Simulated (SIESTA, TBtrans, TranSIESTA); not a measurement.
**Sn chain with two P atoms in line: electron transport**

Aim: the current through Sn chain with two P atoms in line as the bias grows, with the potential solved under bias. The current runs along the third cell vector; the first and last atoms are layers of the leads.

Calculated with SIESTA 5.4.2, TranSIESTA 5.4.2 and TBtrans 5.4.2; PBE, numerical atomic orbitals (DZP), PseudoDojo norm-conserving files converted to PSML; Green functions with half-infinite leads, in the first sound run; inputs show where later runs differ.

## 1. Set-up

The cell holds 12 atoms: 10 Sn and 2 P. Cell: a = 9.000 Å, b = 9.000 Å, c = 31.539 Å, α = 90.0°, β = 90.0°, γ = 90.0°. Regions: left electrode layer, 3 atoms (3 Sn); scattering region, 6 atoms (4 Sn and 2 P); right electrode layer, 3 atoms (3 Sn). Vacuum lies along a and b. The structure's axis is c.

As a file:

```cif
data_structure
_symmetry_space_group_name_H-M 'P 1'
_symmetry_Int_Tables_number 1
_cell_length_a 9.0000
_cell_length_b 9.0000
_cell_length_c 31.5386
_cell_angle_alpha 90.000
_cell_angle_beta 90.000
_cell_angle_gamma 90.000
_cell_volume 2554.63
loop_
_atom_site_label
_atom_site_type_symbol
_atom_site_fract_x
_atom_site_fract_y
_atom_site_fract_z
_atom_site_occupancy
Sn1 Sn 0.50000 0.50000 0.04360 1
Sn2 Sn 0.50000 0.50000 0.13079 1
Sn3 Sn 0.50000 0.50000 0.21799 1
Sn4 Sn 0.50000 0.50000 0.30518 1
Sn5 Sn 0.50000 0.50000 0.39238 1
P6 P 0.50000 0.50000 0.46766 1
P7 P 0.50000 0.50000 0.53234 1
Sn8 Sn 0.50000 0.50000 0.60762 1
Sn9 Sn 0.50000 0.50000 0.69482 1
Sn10 Sn 0.50000 0.50000 0.78201 1
Sn11 Sn 0.50000 0.50000 0.86921 1
Sn12 Sn 0.50000 0.50000 0.95640 1
```

## 2. The electrode

The half-infinite leads enter through self-energies, which come from the Hamiltonian of one bulk principal layer. This run also gives the lead's Fermi level, to which the junction is matched.

File ELEC.fdf:

```
SystemLabel ELEC
NumberOfAtoms 3
NumberOfSpecies 2
%block ChemicalSpeciesLabel
  1 50 Sn
  2 15 P
%endblock ChemicalSpeciesLabel
LatticeConstant 1.0 Ang
%block LatticeVectors
  9.000000 0.000000 0.000000
  0.000000 9.000000 0.000000
  0.000000 0.000000 8.250000
%endblock LatticeVectors
AtomicCoordinatesFormat Ang
%block AtomicCoordinatesAndAtomicSpecies
  4.500000 4.500000 1.375000 1
  4.500000 4.500000 4.125000 1
  4.500000 4.500000 6.875000 1
%endblock AtomicCoordinatesAndAtomicSpecies
XC.Functional GGA
XC.Authors PBE
PAO.BasisSize DZP
PAO.EnergyShift 0.01 Ry
PAO.SplitNorm 0.15
Mesh.Cutoff 250 Ry
ElectronicTemperature 300 K
Spin non-polarized
MaxSCFIterations 200
SCF.MustConverge true
SCF.DM.Tolerance 0.0001
SCF.H.Tolerance 0.001 eV
SCF.Mixer.Method Pulay
SCF.Mixer.Weight 0.1
SCF.Mixer.History 10
WriteMullikenPop 1
%block kgrid.MonkhorstPack
  1 0 0 0.0
  0 1 0 0.0
  0 0 38 0.0
%endblock kgrid.MonkhorstPack
Diag.ParallelOverK true
TS.HS.Save true
TS.DE.Save true
```

Run with:

```sh
$ OMP_NUM_THREADS=1 mpirun -n 2 siesta ELEC.fdf > main.lead.out
```

What it wrote:

```text
[set-up: chosen lines alone; mixer, timer, moment and ruler lines and repeats of a warning are left out throughout]
                           *  WELCOME TO SIESTA  *
reinit: Reading from file ELEC.fdf
reinit: System Label: ELEC
Semicore shell(s) with 10 electrons included in the valence for Sn
%block PAO.Basis                 # Define Basis set
# WARNING: This information might be incomplete!
Sn                    4                    # Species label, number of l-shells
 n=5   0   2                         # n, l, Nzeta
   5.669      4.110
   1.000      1.000
 n=5   1   2                         # n, l, Nzeta
   7.445      5.490
   1.000      1.000
 n=4   2   1                         # n, l, Nzeta
   3.320
   1.000
 n=5   2   1                         # n, l, Nzeta
   7.445
   1.000
P                     2                    # Species label, number of l-shells
 n=3   0   2                         # n, l, Nzeta
   4.859      3.414
   1.000      1.000
 n=3   1   2 P   1                   # n, l, Nzeta, Polarization, NzetaPol
   6.081      4.321
   1.000      1.000
%endblock PAO.Basis
siesta: System type = chain
initatomlists: Number of atoms, orbitals, and projectors:      3    54    54
redata: Spin configuration                          = none
redata: Mesh Cutoff                                 =   250.0000 Ry
redata: Max. number of SCF Iter                     =      200
Total number of electrons:    42.000000
siesta: k-grid: Number of k-points = 20
Attempting to read DM from file... Failed...
InitMesh: MESH = 90 x 90 x 80 = 648000
InitMesh: Mesh cutoff (required, used) =   250.000   259.881 Ry
[...]
iscf     Eharris(eV)        E_KS(eV)     FreeEng(eV)     dDmax    Ef(eV) dHmax(eV)
   scf:    1    -6428.352837    -6425.375324    -6425.381805  0.934549 -3.579436  2.905275
   scf:    2    -6425.467806    -6425.422047    -6425.428764  0.012536 -3.653617  2.500063
   scf:    3    -6425.661793    -6425.562249    -6425.568896  0.078779 -4.122094  0.125786
   scf:    4    -6425.556282    -6425.559510    -6425.566429  0.009949 -4.211192  0.330583
   scf:    5    -6425.565738    -6425.563022    -6425.569846  0.013412 -4.061435  0.022202
   scf:    6    -6425.563105    -6425.563066    -6425.569854  0.001067 -4.069000  0.013348
   scf:    7    -6425.563063    -6425.563065    -6425.569857  0.000227 -4.066745  0.000824
   scf:    8    -6425.563069    -6425.563067    -6425.569857  0.000038 -4.066938  0.000930
SCF Convergence by DM+H criterion
max |DM_out - DM_in|         :     0.0000382753
max |H_out - H_in|      (eV) :     0.0009303834
SCF cycle converged after 8 iterations
[...]
siesta: E_KS(eV) =            -6425.5631
[...]
Max    0.000423    constrained
[...]
siesta: Final energy (eV):
siesta:  Band Struct. =    -845.882874
siesta:       Kinetic =    3835.816758
siesta:       Hartree =    4138.486309
siesta:         Edftu =       0.000000
siesta:       Eso     =       0.000000
siesta:    Ext. field =       0.000000
siesta:         Exch. =   -1695.558009
siesta:         Corr. =    -100.321380
siesta:     Bulk bias =       0.000000
siesta:   Exch.-corr. =   -1795.879389
siesta:  Ion-electron =  -11937.327421
siesta:       Ion-ion =    -666.659324
siesta:       Ekinion =       0.000000
siesta: D3 dispersion =       0.000000
siesta:         Total =   -6425.563067
siesta:         Fermi =      -4.066938
[...]
WARNING: BASIS_ENTHALPY and BASIS_HARRIS_ENTHALPY files are deprecated. They will be removed in future releases.
[...]
Mulliken Atomic Populations:
Atom #   charge [q] valence [e]  Species
     1    -0.000038   14.000038  Sn
     2     0.000076   13.999924  Sn
     3    -0.000038   14.000038  Sn
--------------------
 Total    -0.000000
[...]
Job completed
Job completed
```

It took 5.2 s on 2 MPI ranks of Arm Neoverse V2, shared host; peak memory 0.43 GiB.

This step gave:

| Property | Result |
| --- | --- |
| free energy | -6425.5699 eV |
| Fermi energy | -4.067 eV |
| orbitals | 54 |
| largest coupling past the next principal layer | 0 eV |

SIESTA lists orbital radii in bohr. The longest on the lead's atoms, 7.45 bohr, is 3.94 Å, so two such orbitals overlap up to 7.88 Å; the nearest atoms of layers two apart are 11.00 Å apart. The projectors of the pseudopotentials let the Hamiltonian reach a little farther than the overlap.

The open system couples each principal layer to its neighbours alone. The stored Hamiltonian has no element past the next layer.

## 3. Self-consistent junction, 0 V, case first run

This step: PBE, numerical atomic orbitals (DZP), PseudoDojo norm-conserving files converted to PSML; open system by non-equilibrium Green functions (TranSIESTA 5.4.2).

Now the junction itself. A periodic cycle gives a start, then the density is found from Green functions with open boundaries, summed on a complex contour that starts below the deepest valence shell.

File DEV.fdf:

```
SystemLabel DEV
NumberOfAtoms 12
NumberOfSpecies 2
%block ChemicalSpeciesLabel
  1 50 Sn
  2 15 P
%endblock ChemicalSpeciesLabel
LatticeConstant 1.0 Ang
%block LatticeVectors
  9.000000 0.000000 0.000000
  0.000000 9.000000 0.000000
  0.000000 0.000000 31.538600
%endblock LatticeVectors
AtomicCoordinatesFormat Ang
%block AtomicCoordinatesAndAtomicSpecies
  4.500000 4.500000 1.375000 1
  4.500000 4.500000 4.125000 1
  4.500000 4.500000 6.875000 1
  4.500000 4.500000 9.625000 1
  4.500000 4.500000 12.375000 1
  4.500000 4.500000 14.749300 2
  4.500000 4.500000 16.789300 2
  4.500000 4.500000 19.163600 1
  4.500000 4.500000 21.913600 1
  4.500000 4.500000 24.663600 1
  4.500000 4.500000 27.413600 1
  4.500000 4.500000 30.163600 1
%endblock AtomicCoordinatesAndAtomicSpecies
XC.Functional GGA
XC.Authors PBE
PAO.BasisSize DZP
PAO.EnergyShift 0.01 Ry
PAO.SplitNorm 0.15
Mesh.Cutoff 250 Ry
ElectronicTemperature 300 K
Spin non-polarized
MaxSCFIterations 200
SCF.MustConverge true
SCF.DM.Tolerance 0.002
SCF.H.Tolerance 0.03 eV
TS.SCF.DM.Tolerance 0.0001
TS.SCF.H.Tolerance 2.205e-04 Ry
SCF.Mixer.Method Pulay
SCF.Mixer.Weight 0.1
SCF.Mixer.History 10
WriteMullikenPop 1
%block kgrid.MonkhorstPack
  1 0 0 0.0
  0 1 0 0.0
  0 0 5 0.0
%endblock kgrid.MonkhorstPack
%block TS.Elecs
  Left
  Right
%endblock TS.Elecs
%block TS.Elec.Left
  HS ELEC.TSHS
  DM-init bulk
  chemical-potential Left
  semi-inf-direction -A3
  electrode-position 1
  bulk true
  Eta 0.0001 eV
  Out-of-core true
  tbt.Out-of-core false
%endblock TS.Elec.Left
%block TS.Elec.Right
  HS ELEC.TSHS
  DM-init bulk
  chemical-potential Right
  semi-inf-direction +A3
  electrode-position end -1
  bulk true
  Eta 0.0001 eV
  Out-of-core true
  tbt.Out-of-core false
%endblock TS.Elec.Right
%block TS.ChemPots
  Left
  Right
%endblock TS.ChemPots
%block TS.ChemPot.Left
  mu V/2
  contour.eq
    begin
      C-Left
      T-Left
    end
%endblock TS.ChemPot.Left
%block TS.Contour.C-Left
  part circle
  from -50.0 eV + V/2 to -10 kT + V/2
  points 25
  method g-legendre
%endblock TS.Contour.C-Left
%block TS.Contour.T-Left
  part tail
  from prev to inf
  points 10
  method g-fermi
%endblock TS.Contour.T-Left
%block TS.ChemPot.Right
  mu -V/2
  contour.eq
    begin
      C-Right
      T-Right
    end
%endblock TS.ChemPot.Right
%block TS.Contour.C-Right
  part circle
  from -50.0 eV - V/2 to -10 kT - V/2
  points 25
  method g-legendre
%endblock TS.Contour.C-Right
%block TS.Contour.T-Right
  part tail
  from prev to inf
  points 10
  method g-fermi
%endblock TS.Contour.T-Right
TS.Elecs.Neglect.Principal true
TS.Contours.Eq.Pole 2.5 eV
%block TS.Contours.nEq
  neq
%endblock TS.Contours.nEq
%block TS.Contour.nEq.neq
  part line
  from -|V|/2 - 5 kT to |V|/2 + 5 kT
  delta 0.02 eV
  method mid-rule
%endblock TS.Contour.nEq.neq
SaveElectrostaticPotential true
DM.UseSaveDM true
SolutionMethod transiesta
TS.Voltage 0 eV
TS.SCF.dQ.Converge false
TS.Contours.nEq.Eta 0.005 eV
```

Run with:

```sh
$ OMP_NUM_THREADS=1 mpirun -n 2 siesta DEV.fdf > main.scf0.out
```

What it wrote:

```text
[set-up: chosen lines alone; mixer, timer, moment and ruler lines and repeats of a warning are left out throughout]
                           *  WELCOME TO SIESTA  *
reinit: Reading from file DEV.fdf
reinit: System Label: DEV
Semicore shell(s) with 10 electrons included in the valence for Sn
# WARNING: This information might be incomplete!
siesta: System type = chain
initatomlists: Number of atoms, orbitals, and projectors:     12   206   216
redata: Spin configuration                          = none
redata: Mesh Cutoff                                 =   250.0000 Ry
redata: Max. number of SCF Iter                     =      200
Total number of electrons:   150.000000
siesta: k-grid: Number of k-points = 3
ts: Voltage                                         =    0.0000 Volts
ts: Electronic temperature                          =  300.000000 K
ts: Solution method                                 =    BTD
ts:           >> Electrodes <<
ts: >> Left
ts:   Semi-infinite direction for electrode         = negative wrt. E3
ts:   Chemical shift                                =    0.000000 eV
ts:   Electronic temperature                        =  300.000000 K
ts:   Bulk H, S in electrode region                 =    T
ts: >> Right
ts:   Semi-infinite direction for electrode         = positive wrt. E3
ts:   Chemical shift                                =    0.000000 eV
ts:   Electronic temperature                        =  300.000000 K
ts:   Bulk H, S in electrode region                 =    T
ts:            >> Residual contour <<
ts:    Number of poles                              =   16
ts:          >> Equilibrium contour <<
 Left principal cell is perfect!
 Right principal cell is perfect!
Attempting to read DM, EDM from TSDE file... Failed...
Attempting to read DM from file... Failed...
transiesta: Initialization run using siesta
InitMesh: MESH = 90 x 90 x 300 = 2430000
InitMesh: Mesh cutoff (required, used) =   250.000   250.069 Ry
[...]
iscf     Eharris(eV)        E_KS(eV)     FreeEng(eV)     dDmax    Ef(eV) dHmax(eV)
   scf:    1   -21781.584685   -21785.233230   -21785.267488  0.981206 -3.637614 13.237452
   scf:    2   -21769.600101   -21786.091027   -21786.130472  0.183473 -3.464541 15.070268
   scf:    3   -21792.353537   -21791.656024   -21791.694042  0.078601 -3.696253  3.616998
   scf:    4   -21791.882909   -21791.842221   -21791.874161  0.033912 -3.775903  3.761259
   scf:    5   -21792.316407   -21792.105419   -21792.126737  0.031775 -3.937963  1.954072
   scf:    6   -21792.296567   -21792.218955   -21792.235286  0.030087 -4.124793  0.655514
   scf:    7   -21792.204894   -21792.229823   -21792.245638  0.011670 -4.172069  0.582291
   scf:    8   -21792.135978   -21792.214647   -21792.231403  0.013355 -4.155132  0.777339
   scf:    9   -21792.155669   -21792.187405   -21792.204327  0.002861 -4.155789  1.133474
   scf:   10   -21792.254337   -21792.239775   -21792.256356  0.008786 -4.143343  0.138838
   scf:   11   -21792.240909   -21792.240468   -21792.256983  0.000865 -4.143846  0.052647
   scf:   12   -21792.239198   -21792.240281   -21792.256679  0.001531 -4.143816  0.107866
   scf:   13   -21792.240532   -21792.240602   -21792.257098  0.001147 -4.141955  0.003577
SCF Convergence by DM+H criterion
max |DM_out - DM_in|         :     0.0011472254
max |H_out - H_in|      (eV) :     0.0035773008
SCF cycle converged after 13 iterations
[...]
*  WELCOME TO TRANSIESTA  *
[...]
transiesta: Initializing bulk DM in electrodes.
[...]
transiesta: Charge distribution, target =    150.00000
Total charge                  [Q]  :    149.97161
Device                        [D]  :     64.94113
Left                          [E1] :    40.95420
Left                 / device [C1] :     1.03814
Right                         [E2] :    40.95420
Right                / device [C2] :     1.03814
Other                         [O]  :      1.04580
Excess charge                [dQ]  : -2.83876E-02
ts-q:         D        E1        C1        E2        C2         dQ
ts-q:    64.738    40.954     0.963    40.954     0.963 -0.382E+00
[...]
iscf     Eharris(eV)        E_KS(eV)     FreeEng(eV)     dDmax    Ef(eV) dHmax(eV)
ts-scf:    1   -25809.204771   -25812.583512   -25812.583512  0.085077 -4.141955  1.478855
ts-q:    65.457    40.954     1.100    40.954     1.100  0.611E+00
ts-scf:    2   -25823.631841   -25818.982462   -25818.982462  0.128225 -4.141955  2.526888
ts-q:    64.971    40.954     1.043    40.954     1.043  0.105E-01
ts-scf:    3   -25812.243782   -25815.758983   -25815.758983  0.051826 -4.141955  0.232607
ts-q:    64.974    40.954     1.040    40.954     1.040  0.809E-02
ts-scf:    4   -25815.657964   -25815.709316   -25815.709316  0.002670 -4.141955  0.053481
ts-q:    64.968    40.954     1.042    40.954     1.042  0.670E-02
ts-scf:    5   -25815.809774   -25815.759621   -25815.759621  0.002891 -4.141955  0.042890
ts-q:    64.969    40.954     1.045    40.954     1.044  0.134E-01
ts-scf:    6   -25815.974531   -25815.867249   -25815.867249  0.005103 -4.141955  0.051631
ts-q:    64.969    40.954     1.045    40.954     1.045  0.131E-01
ts-scf:    7   -25815.890169   -25815.878733   -25815.878733  0.001467 -4.141955  0.033375
ts-q:    64.955    40.954     1.040    40.954     1.040 -0.116E-01
ts-scf:    8   -25815.515419   -25815.697414   -25815.697414  0.006475 -4.141955  0.072779
ts-q:    64.979    40.954     1.050    40.954     1.050  0.328E-01
ts-scf:    9   -25816.439843   -25816.070709   -25816.070709  0.010084 -4.141955  0.112845
ts-q:    64.960    40.954     1.042    40.954     1.042 -0.527E-03
ts-scf:   10   -25815.508142   -25815.789975   -25815.789975  0.007379 -4.141955  0.026709
ts-q:    64.958    40.954     1.041    40.954     1.041 -0.505E-02
ts-scf:   11   -25815.700533   -25815.745262   -25815.745262  0.001315 -4.141955  0.048600
ts-q:    64.964    40.954     1.044    40.954     1.044  0.598E-02
ts-scf:   12   -25815.937131   -25815.841354   -25815.841354  0.002689 -4.141955  0.001487
ts-q:    64.965    40.954     1.044    40.954     1.044  0.634E-02
ts-scf:   13   -25815.845827   -25815.843593   -25815.843593  0.000044 -4.141955  0.000081
SCF Convergence by DM+H criterion
max |DM_out - DM_in|         :     0.0000441517
max |H_out - H_in|      (eV) :     0.0000807494
     Q(TS) - Q(dev)          :     0.0063425752
SCF cycle converged after 13 iterations
[...]
siesta: E_KS(eV) =           -21792.1552
[...]
Max    0.446219    constrained
[...]
Max    0.446219    constrained
[...]
transiesta: Charge distribution, target =    150.00000
Total charge                  [Q]  :    150.00634
Device                        [D]  :     64.96450
Left                          [E1] :    40.95420
Left                 / device [C1] :     1.04382
Right                         [E2] :    40.95420
Right                / device [C2] :     1.04382
Other                         [O]  :      1.04580
Excess charge                [dQ]  :  6.34258E-03
[...]
siesta: Final energy (eV):
siesta:  Band Struct. =   -2928.722447
siesta:       Kinetic =   12923.231400
siesta:       Hartree =   14303.880891
siesta:         Edftu =       0.000000
siesta:       Eso     =       0.000000
siesta:    Ext. field =       0.000000
siesta:         Exch. =   -5750.479117
siesta:         Corr. =    -345.652409
siesta:     Bulk bias =       0.000000
siesta:   Exch.-corr. =   -6096.131525
siesta:  Ion-electron =  -40936.547459
siesta:       Ion-ion =   -1986.588488
siesta:       Ekinion =       0.000000
siesta: D3 dispersion =       0.000000
siesta:         Total =  -21792.155182
ts:         E-dN  =       0.000000
ts:     Band Stru =   -1241.946400
ts:       Kinetic =    5255.857918
ts:      Ion-elec =  -37292.862389
ts:         Total =  -25815.843593
siesta:         Fermi =      -4.141955
siesta: Atomic forces (eV/Ang):
siesta:      1    0.000000    0.000000   -0.002160
siesta:      2   -0.000000   -0.000000   -0.005874
siesta:      3   -0.000000    0.000000   -0.068279
siesta:      4    0.000000    0.000000   -0.446219
siesta:      5   -0.000000   -0.000000    0.134094
siesta:      6    0.000000   -0.000000    0.233865
siesta:      7    0.000000   -0.000000   -0.233869
siesta:      8   -0.000000    0.000000   -0.134098
siesta:      9   -0.000000    0.000000    0.446219
siesta:     10    0.000000   -0.000000    0.068281
siesta:     11    0.000000    0.000000    0.005877
siesta:     12    0.000000   -0.000000    0.002163
siesta: ----------------------------------------
siesta:    Tot    0.000000    0.000000    0.000000
[...]
WARNING: BASIS_ENTHALPY and BASIS_HARRIS_ENTHALPY files are deprecated. They will be removed in future releases.
[...]
Mulliken Atomic Populations:
Atom #   charge [q] valence [e]  Species
     1    -0.000038   14.000038  Sn
     2     0.000511   13.999489  Sn
     3     0.000517   13.999483  Sn
     4    -0.047866   14.047866  Sn
     5    -0.002844   14.002844  Sn
     6     0.046549    4.953451  P
     7     0.046549    4.953451  P
     8    -0.002845   14.002845  Sn
     9    -0.047866   14.047866  Sn
    10     0.000517   13.999483  Sn
    11     0.000511   13.999489  Sn
    12    -0.000038   14.000038  Sn
--------------------
 Total    -0.006343
[...]
dhscf: Vacuum level (max, mean) =    0.425587    0.087649 eV
[...]
Job completed
Job completed
```

Elapsed: 34 s, on 2 MPI ranks; peak memory 0.72 GiB.

Numbers from this step:

```
orbitals                         : 206
excess charge of the open region : 0.00634 e
```

The open region is not held to a fixed charge; it ends 0.0063 electron over neutrality, which is small.

[end of part 1 of 5]

[Logs are printed without paths, hosts, clocks, repeated set-up lines and the standing remarks that a program may print on its own settings, such as how far it seeks lower states.]

[Hosts, paths, dates, database ids (printed as entryN), source tags and the programs' standing remarks are cut or masked in the printed files.]

[The hand estimate by Mott's formula is printed only where it lies within 25 % of the full integral.]
